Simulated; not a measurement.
## Quasiparticle gap of Ti2CO2/Ti2CO2 (MXene bilayer)

How far does one-shot GW move the PBEsol gap of Ti2CO2/Ti2CO2 (MXene bilayer)?

Method: PBEsol, then G0W0 on it, plane waves, PAW.

Report form: the programs' logs are mostly left out.

In doubt: masses and optical values from hybrid runs of this build are listed as unsure (in some of the runs), which bears on the screening that GW takes from such a start.

## 1. Set-up

The cell holds 10 atoms: 2 C, 4 Ti and 4 O. Its edges and angles: a = 3.030 Å, b = 3.030 Å, c = 50.600 Å, α = 90.0°, β = 90.0°, γ = 120.0°. Regions: layer 1 (Ti2CO2), 5 atoms (1 C, 2 Ti and 2 O); layer 2 (Ti2CO2), 5 atoms (1 C, 2 Ti and 2 O). Vacuum lies along c.

The start is a generated structure, not a measured one. At the settings of the band run the largest force is still 0.09 eV/Å. The Coulomb interaction is cut off across the vacuum.

The logs state that the PAW files were generated under PBE.

## 2. Relaxing the structure

The structure is relaxed first.

This step: DFT, PBEsol-D3(BJ), plane waves, PAW; PAW set soft_1.

input.yaml

```yaml
crystal:
  lattice:
    - [3.03, 0.0, 0.0]
    - [-1.515, 2.6240569735, 0.0]
    - [0.0, 0.0, 50.6]
  atoms:
    - { symbol: C, position: [0.0, 0.0, 0.4288537549] }
    - { symbol: Ti, position: [0.3333333333, 0.6666666667, 0.4545454545] }
    - { symbol: Ti, position: [0.6666666667, 0.3333333333, 0.4031620553] }
    - { symbol: O, position: [0.6666666667, 0.3333333333, 0.4733201581] }
    - { symbol: O, position: [0.3333333333, 0.6666666667, 0.3843873518] }
    - { symbol: C, position: [0.3333333333, 0.6666666667, 0.5711462451] }
    - { symbol: Ti, position: [0.6666666667, 0.3333333333, 0.5968379447] }
    - { symbol: Ti, position: [0.0, 0.0, 0.5454545455] }
    - { symbol: O, position: [0.0, 0.0, 0.6156126482] }
    - { symbol: O, position: [0.6666666667, 0.3333333333, 0.5266798419] }
  periodic: [true, true, false]
kpoints:
  mp_grid: { grid: [9, 9, 1] }
hamiltonian:
  xc: pbesol
  dispersion: d3bj
  pseudopotentials: { kind: paw, paw: { folder: soft_1 }, xc_functional: pbe }
scf:
  occupations: { method: fermi_dirac, width: 0.02 }
relax:
  f_tol: 0.01
  max_steps: 100
  cell: {}
```

Started as:

```
dft run input.yaml --threads 4 --pin off --max-ram 17510MiB --backend cpu --events-out ev --progress --plain --runs-dir out
```

The job ended after 39 s (4 threads of Arm Neoverse V1, shared host; peak memory 0.97 GiB; 2.5 min of CPU time).

The steps of the relaxation:

```tsv
step	energy less that of the first step (eV)	largest force component (eV/Å)	volume (Å³)
1	0.0000	1.1115	402.32
2	-0.2227	0.4073	393.30
3	-0.2415	0.1487	387.54
4	-0.2461	0.0499	390.55
5	-0.2469	0.0099	390.03
6*	-0.2409	0.0091	390.03
7	-0.2410	0.0009	389.84
8*	-0.2409	0.0009	389.84
```

Relaxation steps marked * repeat the geometry before them on a plane-wave basis chosen anew for their cell, so energy and pressure can jump there.

The run keeps the 12 symmetry operations that it works with, so distortions that break them were not tested.

```tsv
cell as run	before	after	change
a (Å)	3.030	2.983	-1.6 %
b (Å)	3.030	2.983	-1.6 %
```

The atoms that moved most (Å, along periodic axes as changes of fractional coordinates times the final cell, across vacuum about the mean position):

```tsv
atom	dx	dy	dz	length
O5	0.000	0.000	0.057	0.057
O9	0.000	0.000	-0.057	0.057
O4	0.000	0.000	-0.045	0.045
O10	0.000	0.000	0.045	0.045
Ti7	0.000	0.000	-0.016	0.016
Ti3	0.000	0.000	0.016	0.016
C6	0.000	0.000	-0.008	0.008
C1	0.000	0.000	0.008	0.008
```

## 3. Bands along the symmetry lines

Levels along a band path and on the mesh show where this functional puts the band edges.

This step: DFT, PBEsol, plane waves, PAW; PAW set soft_1.

The cell differs from the one that the last finished run ended in (c 50.600 → 46.400 Å).

input.yaml

```yaml
crystal:
  lattice:
    - [2.9826688811, 0.0, 0.0]
    - [-1.4913344405, 2.5830670221, 0.0]
    - [0.0, 0.0, 46.4]
  atoms:
    - { symbol: C, position: [0.0, 0.0, 0.4225925787] }
    - { symbol: Ti, position: [0.3333333333, 0.6666666667, 0.4504337059] }
    - { symbol: Ti, position: [0.6666666667, 0.3333333333, 0.394745721] }
    - { symbol: O, position: [0.6666666667, 0.3333333333, 0.469926986] }
    - { symbol: O, position: [0.3333333333, 0.6666666667, 0.375140669] }
    - { symbol: C, position: [0.3333333333, 0.6666666667, 0.5774074213] }
    - { symbol: Ti, position: [0.6666666667, 0.3333333333, 0.605254279] }
    - { symbol: Ti, position: [0.0, 0.0, 0.5495662941] }
    - { symbol: O, position: [0.0, 0.0, 0.624859331] }
    - { symbol: O, position: [0.6666666667, 0.3333333333, 0.530073014] }
  periodic: [true, true, false]
kpoints:
  mp_grid: { grid: [9, 9, 1] }
  band_path:
    path:
      - [0, 0, 0]
      - [0.5, 0, 0]
      - [0.3333333333333, 0.3333333333333, 0]
      - [0, 0, 0]
    npoints: 10
hamiltonian:
  xc: pbesol
  pseudopotentials: { kind: paw, paw: { folder: soft_1 }, xc_functional: pbe }
scf:
  occupations: { method: fermi_dirac, width: 0.02 }
  n_extra_bands: 7
output:
  eigenvalues: true
  forces: true
  stress: true
  write_density: true
  write_potential: true
  elf: true
  volumetric_format: npy
```

The job ended after 11 s (4 threads; peak memory 0.87 GiB).

This step gave:

```
filled bands                    : 40
gap                             : 0.2095 eV
valence top at                  : Γ
conduction bottom at            : M
least direct gap                : 0.6304 eV
cell height                     : 46.4 Å
thickness between outer atoms   : 11.59 Å
ionisation potential (top face) : 5.817 eV
electron affinity (top face)    : 5.607 eV
```

Over mesh and path the gap is 0.209 eV, from k = Γ to k = (0.500, 0.000, 0.000). The least direct gap found is 0.630 eV, at k = Γ. The program's warnings for this run: xc potential rough in thin density.

Electronic bands along the path, in eV, zero at the top of the highest nominally filled band:

```tsv
point	band 37	band 38	band 39	band 40	band 41	band 42	band 43	band 44
Γ	-0.02	-0.02	0.00	0.00	0.63	0.63	0.63	0.63
halfway	-1.51	-1.49	-1.48	-1.43	0.52	0.57	1.49	1.50
M	-1.98	-1.91	-1.57	-1.56	0.21	0.28	1.59	1.61
halfway	-2.64	-2.52	-2.29	-2.20	0.86	0.86	1.62	1.64
K	-3.16	-2.97	-2.97	-2.74	1.18	1.18	1.63	1.63
halfway	-2.27	-2.24	-1.69	-1.61	0.76	0.77	1.65	1.70
Γ	-0.02	-0.02	0.00	0.00	0.63	0.63	0.63	0.63
```

Electrostatic potential energy in the ca plane at fractional y = 0.000, with atoms of C and Ti and O within 0.2 Å of it. With pseudopotentials it is smooth inside the atoms' cores, unlike the true potential.

Ten even steps from '0' (-47 eV) to '9' (0 eV), each cell a mean:
```
99999999999999999999998885002788999999987200
99999999999999999999988887657888899999998521
99999999999999999999987667888766789999998876
99999999999999999999876457888645789999999888
99999999999999999999886557888655789999999887
99999999999999999999987778778777889999998753
99999999999999999999998886215888899999997400
99999999999999999999999884001788999999986200
```
Columns run along c (16.0 Å, from fractional 0.21 to 0.56 of the cell; values clipped at the 3rd and 97th percentile), rows up along a (3.0 Å). Atoms in or near the plane, at fractional coordinates: C at (0.42, 0.00), Ti at (0.55, 0.00).

Valence density in the ca plane at fractional y = 0.000, with atoms of C and Ti and O within 0.2 Å of it. It is the smooth field of the valence electrons, not physical close to the nuclei.

Ten steps, logarithmic in the rise over the least value, from '0' (0 e/Å³) to '9' (11 e/Å³), each cell a mean:
```
00000000000000000000011234555421110000002589
00000000000000000001122233444322211000012356
00000000000000000001233333333333332100023333
00000000000000000012344432222334432100123332
00000000000000000002333332222333332100123332
00000000000000000001222233443322221000012345
00000000000000000000111234555321110000012478
00000000000000000000011235555421100000002699
```
Columns run along c (16.0 Å, from fractional 0.21 to 0.56 of the cell), rows up along a (3.0 Å). Atoms in or near the plane, at fractional coordinates: C at (0.42, 0.00), Ti at (0.55, 0.00).

## 4. G0W0 on the 6×6×1 mesh

G0W0 replaces the xc potential by a self-energy built once from the orbitals of the start. Levels are corrected in the window of bands that the input names, at points of the mesh.

This step: G0W0 on PBEsol, plane waves, PAW; PAW set soft_1.

input.yaml, the sections that differ from step 3:

```yaml
kpoints:
  mp_grid: { grid: [6, 6, 1] }
scf:
  occupations: { method: fixed }
  convergence: { dr2_threshold: 1.0e-10 }
gw:
  n_empty_bands: 331
  ecut_chi: 55.0
  qp_bands: [v3, c3]
  qp_kpoints: band_edges
  screening: { model: contour_deformation }
# crystal, hamiltonian: as in step 3
# output: removed
```

Wall time 2.8 min (4 threads); peak memory 2.4 GiB; 11 min of CPU time.

This step gave:

| Quantity | Value |
| --- | --- |
| bands summed | 371 |
| plane waves in the screening matrix | 315 |
| q-points in the mesh | 36 |
| G0W0 gap over the corrected points | 0.9837 eV |
| k of the valence top | 0, 0, 0 |
| k of the conduction bottom | 0, -0.5, 0 |
| starting gap on the mesh | 0.1960 eV |
| Z at the valence top | 0.6607 |
| Z at the conduction bottom | 0.6440 |
| least direct G0W0 gap over the corrected points | 1.543 eV |

Over 5 of 7 irreducible mesh points the G0W0 gap is 0.984 eV, from k = Γ to k = (0.000, -0.500, 0.000). The PBEsol gap of this run on the mesh is 0.196 eV. Other states bound it: the two that bound the G0W0 gap lie 0.266 eV apart in PBEsol, so state for state the correction is 0.984 − 0.266 = +0.718 eV, while gap against gap it is 0.984 − 0.196 = +0.788 eV. The start of this run differs from the step before in mesh (9×9×1 and 6×6×1) and occupations. The program marks 15 of the 30 corrected levels as in doubt (energies apart, Σc rises), among them the conduction bottom.

Labels follow the order of the start: v1 is the top filled band, c1 the lowest empty one; levels that stay degenerate share a row, the window can cut a multiplet, doubted levels are not marked in this list, bands outside the window were not corrected, and the list may be a part of the corrected levels. Levels before and after the correction, in eV, zero at the valence-band top of each column:

```tsv
	conduction bottom	valence top
Kohn-Sham	0.20	0.00
G0W0	0.98	0.00
```

```tsv
	level	occupation	energy (eV)
Kohn-Sham	Γ v3	2	-0.019
Kohn-Sham	Γ v2-v1	2	0.000
Kohn-Sham	Γ c1-c3	0	0.616
Kohn-Sham	(0 -0.5 0) v3	2	-1.914
Kohn-Sham	(0 -0.5 0) v2	2	-1.571
Kohn-Sham	(0 -0.5 0) v1	2	-1.560
Kohn-Sham	(0 -0.5 0) c1	0	0.196
Kohn-Sham	(0 -0.5 0) c2	0	0.266
Kohn-Sham	(0 -0.5 0) c3	0	1.577
G0W0	Γ v3	2	-0.022
G0W0	Γ v2-v1	2	0.000
G0W0	Γ c1-c3	0	1.543
G0W0	(0 -0.5 0) v3	2	-2.152
G0W0	(0 -0.5 0) v2	2	-1.692
G0W0	(0 -0.5 0) v1	2	-1.682
G0W0	(0 -0.5 0) c1	0	1.028
G0W0	(0 -0.5 0) c2	0	0.984
G0W0	(0 -0.5 0) c3	0	2.473
```

The parts of the quasiparticle energy for the two states that bound the G0W0 gap, in eV on the run's own scale (QP = start + Σx + Σc − Vxc, with Σc at the quasiparticle energy):

```tsv
edge	k	band	start	Σx	Σc	Vxc	Z	QP
valence top	Γ	39	−5.798	−19.594	1.642	−18.467	0.661	−5.284
conduction bottom	(0.000, -0.500, 0.000)	42	−5.532	−14.424	−4.399	−20.055	0.644	−4.300
```

## 5. Spin-orbit coupling

This run has two-component orbitals with spin-orbit coupling.

This step: DFT, PBEsol with spin-orbit coupling, plane waves, PAW; PAW set soft_1.

Edit input.yaml of step 4 so:

```diff
@@ -18,14 +18,22 @@
 kpoints:
-  mp_grid: { grid: [6, 6, 1] }
+  mp_grid: { grid: [9, 9, 1] }
+  band_path:
+    path: [[0.0, 0.0, 0.0], [0.5, 0.0, 0.0], [0.3333333333, 0.3333333333, 0.0]]
+    npoints: 1
 hamiltonian:
   xc: pbesol
-  pseudopotentials: { kind: paw, paw: { folder: soft_1 }, xc_functional: pbe }
+  pseudopotentials: { kind: paw_fr, paw: { folder: soft_1 }, xc_functional: pbe }
 scf:
-  occupations: { method: fixed }
-  convergence: { dr2_threshold: 1.0e-10 }
-gw:
-  n_empty_bands: 331
-  ecut_chi: 55.0
-  qp_bands: [v3, c3]
-  qp_kpoints: band_edges
-  screening: { model: contour_deformation }
+  occupations: { method: fermi_dirac, width: 0.02 }
+  n_extra_bands: 14
+magnetization:
+  noncollinear: true
+  spin_orbit: true
+output:
+  eigenvalues: true
+  forces: true
+  stress: true
+  write_density: true
+  write_potential: true
+  elf: true
+  volumetric_format: npy
```

The job ended after 78 s (4 threads; peak memory 2.5 GiB).

Numbers from this step:

```
gap                             : 0.2007 eV
valence top at                  : Γ
conduction bottom at            : M
least direct gap                : 0.6206 eV
cell height                     : 46.4 Å
thickness between outer atoms   : 11.59 Å
ionisation potential (top face) : 5.808 eV
electron affinity (top face)    : 5.607 eV
```

Over mesh and listed points the gap is 0.201 eV, from k = Γ to k = (0.500, 0.000, 0.000). The least direct gap found is 0.621 eV, at k = Γ. PBEsol+SOC against PBEsol: 0.201 − 0.209 = −0.008 eV, with the same mesh, set of files (read in its fully relativistic form for the spin-orbit run) and cutoff, and both edges at the same k points. The spin-orbit run sees mesh and listed points alone, so its gap is an upper bound: the coupling can move an edge off these points, and the change over the zone, its sign included where it is small, is not known. The program's warnings for this run: xc potential rough in thin density.

## 6. The runs together

Each gap is the least one over the points named; times are wall times on shared hosts, not benchmarks. A G0W0 time includes the run's own self-consistent start. Runs with listed points see these and the mesh alone, so an edge that moves elsewhere is missed. Rows marked * are further runs, not shown as steps, whose inputs differ from the G0W0 step on the same start in the columns given; solver thresholds can differ too. Rows marked ? have an edge level that the program doubts. Symmetry makes (0.500, 0.000, 0.000) and (0.000, -0.500, 0.000) one point.

```tsv
level	mesh	files, cutoff	bands summed, screening	points	gap (eV)	valence top	conduction bottom	least direct gap (eV)	time
PBEsol	9×9×1	soft_1 PAW, 420 eV	-	mesh and path	0.209	Γ	(0.500, 0.000, 0.000)	0.630	11 s
PBEsol+SOC	9×9×1	soft_1 PAW, 420 eV	-	mesh and listed points	0.201	Γ	(0.500, 0.000, 0.000)	0.621	78 s
G0W0@PBEsol*?	6×6×1	soft_1 PAW, 420 eV	173, 30 eV	5 of 7 irreducible mesh points	0.943	Γ	(0.000, -0.500, 0.000)	1.700	60 s
G0W0@PBEsol?	6×6×1	soft_1 PAW, 420 eV	371, 55 eV	5 of 7 irreducible mesh points	0.984	Γ	(0.000, -0.500, 0.000)	1.543	2.8 min
```

## 7. Results

```
PBEsol gap over mesh and path                       : 0.209 eV, from k = Γ to k = (0.500, 0.000, 0.000)
G0W0@PBEsol gap over 5 of 7 irreducible mesh points : 0.984 eV, from k = Γ to k = (0.000, -0.500, 0.000)
PBEsol+SOC gap over mesh and listed points          : 0.201 eV
GW settings                                         : 6×6×1 mesh, 331 empty bands, screening to 55 eV, PAW set soft_1 files
known limits                                        : finite bands, screening cutoff and k mesh; no spin-orbit coupling in G0W0; screening cutoff under 40 eV in some runs
```

Over 5 of 7 irreducible mesh points the G0W0 gap is 0.984 eV, from k = Γ to k = (0.000, -0.500, 0.000). The PBEsol gap of this run on the mesh is 0.196 eV. Other states bound it: the two that bound the G0W0 gap lie 0.266 eV apart in PBEsol, so state for state the correction is 0.984 − 0.266 = +0.718 eV, while gap against gap it is 0.984 − 0.196 = +0.788 eV. The valence state moves by −5.284 − (−5.798) = +0.514 eV and the conduction state by −4.300 − (−5.532) = +1.232 eV, on the run's own scale; how far single levels stand from their limit in bands is not shown. Both edges that PBEsol shows over mesh and path lie at k points where levels were corrected. Levels at other points were not corrected, so a lower G0W0 gap elsewhere in the zone is not ruled out. From 173 bands and 30 eV to 371 bands and 55 eV the gap moves by 0.984 − 0.943 = +0.041 eV; bands and screening cutoff rise together, so their parts are not told apart. Two runs can't test a law of convergence, so the limit is not known. G0W0 on other starts in this series, not shown as steps and not all at these settings: 1.066 eV on HSE06 (6×6×1, soft_1 PAW, 193 bands, 33 eV). PBEsol+SOC against PBEsol: 0.201 − 0.209 = −0.008 eV, with the same mesh, set of files (read in its fully relativistic form for the spin-orbit run) and cutoff, and both edges at the same k points. The spin-orbit run sees mesh and listed points alone, so its gap is an upper bound: the coupling can move an edge off these points, and the change over the zone, its sign included where it is small, is not known. What spin-orbit coupling does to the G0W0 levels was not computed, so no sum with the G0W0 gap is formed. For the G0W0 step: the program marks 15 of the 30 corrected levels as in doubt (energies apart, Σc rises), among them the conduction bottom. The G0W0 runs are scalar-relativistic. No pair of G0W0 runs that differ in the mesh alone is shown (6×6×1 is a supercell whose nearest images lie 18 Å apart), so the error from the mesh is not known here. G0W0 is shown with one set of atomic data (soft_1 PAW), so the error from the files is not known here. A screening cutoff under 40 eV is crude: G0W0@PBEsol with 173 bands at 30 eV.

[Paths, hosts, dates, memory and timing lines, banners, echoed tables and standing remarks are left out of the program output.]

[Logs are printed without paths, hosts, clocks, repeated set-up lines and the standing remarks that a program may print on its own settings, such as how far it seeks lower states.]

[Runs of the session that timed out or met a known fault of the program may be left out.]

[Cells called generated may have been cut or substituted from an entry of the Crystallography Open Database or the Materials Project.]

[Hosts, paths, dates, database ids (printed as entryN), source tags and the programs' standing remarks are cut or masked in the printed files.]
